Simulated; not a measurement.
# Does disorder add resistance in series? Mo(100) layers with 75 % Ru

Two lengths of the disordered region are known. What area resistance does the third give?

How it was computed: unnamed code, plane waves with PAW datasets at their recommended cutoffs (420 eV for most), Fermi-Dirac smearing; ballistic transmission by layer matching. The area resistance is RA = A (h/2e²)(1/T − 1/N), with T the zone-mean transmission per spin and N the lead's channels, both averaged over a few energies near the Fermi level; for magnets each spin is taken apart, with h/e², and the two conduct in parallel. Lateral cell 2x2, PBE, a fresh random draw for each length.

The runs, with one result withheld:

```tsv
length (Å)	channels N	RA (fΩ m²)
6.29	6.677	0.642
12.6	6.656	1.01
18.9	6.635	?
```

**Fit on the rows shown.**

Ohm's law makes RA linear in the length: the slope is (1.01 − 0.642)/(12.6 − 6.29) = 0.0583 fΩ m² per Å, or 58 µΩ cm. Then 1.01 + 0.0583 × 6.29. Predicted: 1.38 fΩ m².

Check against the run:

1.58 fΩ m², so the prediction is 13 % too low. The three lengths together give 75 µΩ cm. The two increments are 0.37 and 0.58 fΩ m²; with one draw for each length, their difference can't be told from scatter.

Caveats: The scatterers repeat sideways with the small cell. The slope is a raw one; a model of isotropic scattering puts it 1.01 times the bulk value over these lengths. Atoms sit unrelaxed on the host's lattice, and the pair may not mix at random in practice.

Measured cost of this study's runs, whether or not they are used above (SCF and transmission, PBE, k-mesh 4×4×1, cutoff 420 eV), all on 4 threads of Arm Neoverse V1, shared host:

| formula | atoms | wall time |
| --- | --- | --- |
| Mo11Ru3 | 56 | 8.4 min |
| Mo2Ru | 72 | 23 min |
| Mo13Ru9 | 88 | 34 min |

[Logs are printed without paths, hosts, clocks, repeated set-up lines and the standing remarks that a program may print on its own settings, such as how far it seeks lower states.]
